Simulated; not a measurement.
# Sc on Ta(110): change of the work function, part 2 of 2

Wanted: Δφ(θ) for Sc/Ta(110), starting from the shortbridge site.

Plane-wave DFT, PBE, built-in PAW (the session's first sound run).

So far, work function, upper face (eV): step 2 (the clean slab, PBE) 4.76; step 3 (adsorbate added, coverage 0.25 ML, PBE) 2.50; step 4 (adsorbate added, coverage 0.5 ML, PBE) 3.01; step 7 (the 0.25 ML cell at another level of theory, functional PBEsol) 2.54.

### 8. The 0.25 ML cell at another level of theory, functional revpbe

This step: plane-wave DFT, revPBE, built-in PAW.

The geometry is kept and the functional is revPBE.

The input, input.yaml:

```yaml
crystal:
  lattice:
    - [4.6810468914, -3.31, 0.0]
    - [4.6810468914, 3.31, 0.0]
    - [0.0, 0.0, 28.2045765936]
  atoms:
    - { symbol: Ta, position: [0.0, 0.0, 0.3190971497] }
    - { symbol: Ta, position: [0.25, 0.25, 0.4020809676] }
    - { symbol: Ta, position: [0.002847691, -0.0029768358, 0.4848647954] }
    - { symbol: Ta, position: [0.2503074604, 0.2511994518, 0.563740738] }
    - { symbol: Ta, position: [0.0, 0.5, 0.3190971497] }
    - { symbol: Ta, position: [0.25, 0.75, 0.4020809676] }
    - { symbol: Ta, position: [-0.002847691, 0.5029768358, 0.4848647954] }
    - { symbol: Ta, position: [0.2466628611, 0.7558937806, 0.5696033432] }
    - { symbol: Ta, position: [0.5, 0.0, 0.3190971497] }
    - { symbol: Ta, position: [0.75, 0.25, 0.4020809676] }
    - { symbol: Ta, position: [0.5029767217, -0.0029042975, 0.4851815128] }
    - { symbol: Ta, position: [0.7496925396, 0.2488005482, 0.563740738] }
    - { symbol: Ta, position: [0.5, 0.5, 0.3190971497] }
    - { symbol: Ta, position: [0.75, 0.75, 0.4020809676] }
    - { symbol: Ta, position: [0.4970232783, 0.5029042975, 0.4851815128] }
    - { symbol: Ta, position: [0.7533371389, 0.7441062194, 0.5696033432] }
    - { symbol: Sc, position: [0.0, 0.25, 0.6456075831] }
kpoints:
  mp_grid: { grid: [6, 6, 1] }
hamiltonian:
  xc: revpbe
scf:
  occupations: { method: fermi_dirac, width: 0.1 }
  convergence: { dr2_threshold: 1.0e-08 }
efield:
  axis: 3
  dipole_correction: true
  ramp_position: 0.97
  ramp_width: 0.06
output:
  write_potential: true
  write_density: true
  volumetric_format: npy
```

On the command line:

```
> dft run input.yaml --threads 4 --pin off --max-ram 6144MiB --backend cpu --events-out ev --progress --plain --runs-dir out
```

The job ended after 30 s (4 threads of AMD EPYC 9R45, shared host; peak memory 3.9 GiB; 2 min of CPU time).

The work function comes to 2.37 eV, -0.13 eV from the first level.

### 9. A changed input

This step: plane-wave DFT, PBE, built-in PAW.

System of this step: Sc/Ta(110). The cell holds 18 atoms: 16 Ta and 2 Sc. Its edges and angles: a = 5.733 Å, b = 5.733 Å, c = 28.205 Å, α = 90.0°, β = 90.0°, γ = 70.5°. Vacuum lies along c.

An input spoilt on purpose, to show how the run answers: it repeats the earlier run at 0.5 ML with kpoints.mp_grid.grid from [6, 6, 1] to [1, 1, 1], and scf.max_iter set to 100.

The input, input.yaml:

```yaml
crystal:
  lattice:
    - [4.6810468914, -3.31, 0.0]
    - [4.6810468914, 3.31, 0.0]
    - [0.0, 0.0, 28.2045765936]
  atoms:
    - { symbol: Ta, position: [0.0, 0.0, 0.3190971497] }
    - { symbol: Ta, position: [0.25, 0.25, 0.4020809676] }
    - { symbol: Ta, position: [0.0, 0.0, 0.4852358835] }
    - { symbol: Ta, position: [0.25, 0.25, 0.5649765194] }
    - { symbol: Ta, position: [0.0, 0.5, 0.3190971497] }
    - { symbol: Ta, position: [0.25, 0.75, 0.4020809676] }
    - { symbol: Ta, position: [0.0, 0.5, 0.4852358835] }
    - { symbol: Ta, position: [0.25, 0.75, 0.5649765194] }
    - { symbol: Ta, position: [0.5, 0.0, 0.3190971497] }
    - { symbol: Ta, position: [0.75, 0.25, 0.4020809676] }
    - { symbol: Ta, position: [0.5, 0.0, 0.4852358835] }
    - { symbol: Ta, position: [0.75, 0.25, 0.5649765194] }
    - { symbol: Ta, position: [0.5, 0.5, 0.3190971497] }
    - { symbol: Ta, position: [0.75, 0.75, 0.4020809676] }
    - { symbol: Ta, position: [0.5, 0.5, 0.4852358835] }
    - { symbol: Ta, position: [0.75, 0.75, 0.5649765194] }
    - { symbol: Sc, position: [0.0, 0.25, 0.6809028503] }
    - { symbol: Sc, position: [0.5, 0.75, 0.6809028503] }
kpoints:
  mp_grid: { grid: [1, 1, 1] }
hamiltonian:
  xc: pbe
scf:
  occupations: { method: fermi_dirac, width: 0.1 }
  convergence: { dr2_threshold: 1.0e-08 }
  max_iter: 100
efield:
  axis: 3
  dipole_correction: true
  ramp_position: 0.97
  ramp_width: 0.06
relax:
  f_tol: 0.02
  max_steps: 60
  constraints: [{ sites: [0, 1, 4, 5, 8, 9, 12, 13] }]
output:
  bader: true
  dos: { projected: true, e_range: [-8, 4] }
  write_potential: true
  write_density: true
  volumetric_format: npy
```

Elapsed: 53 s, on 4 threads; peak memory 0.98 GiB; 3.5 min of CPU time.

| quantity | this run | earlier run | difference |
| --- | --- | --- | --- |
| dipole along the normal (e·Å) | 0.3339 | 0.3027 | 0.031 |

It moves by +0.0312 e·Å.

The fault (one k-point for a small cell) shows in the results, which are not taken further.

### 10. Varying the input: efield.amplitude = 0.3

System of this step: Ta(110). The cell holds 4 atoms: 4 Ta. Its edges and angles: a = 2.867 Å, b = 2.867 Å, c = 25.022 Å, α = 90.0°, β = 90.0°, γ = 70.5°. Vacuum lies along c.

Another changed input: it repeats the earlier run at 0 ML with efield.amplitude to 0.3.

The input, input.yaml:

```yaml
crystal:
  lattice:
    - [2.3405234457, -1.655, 0.0]
    - [2.3405234457, 1.655, 0.0]
    - [0.0, 0.0, 25.0215703372]
  atoms:
    - { symbol: Ta, position: [0.0, 0.0, 0.3596896549] }
    - { symbol: Ta, position: [0.5, 0.5, 0.453229885] }
    - { symbol: Ta, position: [0.0, 0.0, 0.546770115] }
    - { symbol: Ta, position: [0.5, 0.5, 0.6403103451] }
kpoints:
  mp_grid: { grid: [11, 11, 1] }
hamiltonian:
  xc: pbe
scf:
  occupations: { method: fermi_dirac, width: 0.1 }
  convergence: { dr2_threshold: 1.0e-08 }
efield:
  axis: 3
  dipole_correction: true
  ramp_position: 0.97
  ramp_width: 0.06
  amplitude: 0.3
relax:
  f_tol: 0.02
  max_steps: 60
  constraints: [{ sites: [0, 1] }]
output:
  write_potential: true
  write_density: true
  volumetric_format: npy
```

The job ended after 5.5 s (4 threads; peak memory 0.67 GiB; 21 s of CPU time).

The steps of the relaxation:

| step | energy less that of the first step (eV) | largest force component (eV/Å) |
| --- | --- | --- |
| 1 | 0.0000 | 0.4137 |
| 2 | 0.0233 | 0.8040 |
| 3 | -0.0198 | 0.0148 |

Relaxation step 2 was tried and not accepted.

Forces are held to the 4 operations that the run works with; a distortion that breaks them can't arise in this run.

The atoms that moved most (Å):

| atom | dx | dy | dz | length |
| --- | --- | --- | --- | --- |
| Ta4 | 0.000 | 0.000 | -0.087 | 0.087 |
| Ta3 | 0.000 | 0.000 | 0.005 | 0.005 |

Final coordinates:

```cif
data_structure
_symmetry_space_group_name_H-M 'P 1'
_symmetry_Int_Tables_number 1
_cell_length_a 2.8665
_cell_length_b 2.8665
_cell_length_c 25.0216
_cell_angle_alpha 90.000
_cell_angle_beta 90.000
_cell_angle_gamma 70.529
_cell_volume 193.85
loop_
_atom_site_label
_atom_site_type_symbol
_atom_site_fract_x
_atom_site_fract_y
_atom_site_fract_z
_atom_site_occupancy
Ta1 Ta 0.00000 0.00000 0.35969 1
Ta2 Ta 0.50000 0.50000 0.45323 1
Ta3 Ta 0.00000 0.00000 0.54698 1
Ta4 Ta 0.50000 0.50000 0.63681 1
```

This step gave:

| Quantity | Value |
| --- | --- |
| energy at zero smearing | -39726.7287 eV |
| dipole along the normal | 0.1465 e·Å |

| quantity | this run | earlier run | difference |
| --- | --- | --- | --- |
| dipole along the normal (e·Å) | 0.1465 | 0.002365 | 0.14 |

The applied field differs between the two, so the dipoles differ in any case.

### 11. Results

* work function of the clean face: 4.76 eV
* work function at 0.25 ML: 2.50 eV
* work function at 0.5 ML: 3.01 eV
* dipole per adsorbate at 0.25 ML, positive end outwards: 1.83 D

In words: Sc lowers the work function of Ta(110) at the lowest coverage, by 2.26 eV: the adsorbate layer has its positive end outwards. The slab has 4 layers, at the tabulated experimental lattice constant, one starting site was run, and quantum-size effects of a slab this thin can reach one or two tenths of an eV. The main runs have no spin polarisation; a magnetic state could lie lower and would change these results.

[Logs are printed without paths, hosts, clocks, repeated set-up lines and the standing remarks that a program may print on its own settings, such as how far it seeks lower states.]

[Hosts, paths, dates, database ids (printed as entryN), source tags and the programs' standing remarks are cut or masked in the printed files.]

[Maps of the electrostatic potential energy from the program leave out the sawtooth potential of an applied field or a dipole correction, so their vacuum need not be flat; planar profiles and work functions include it.]
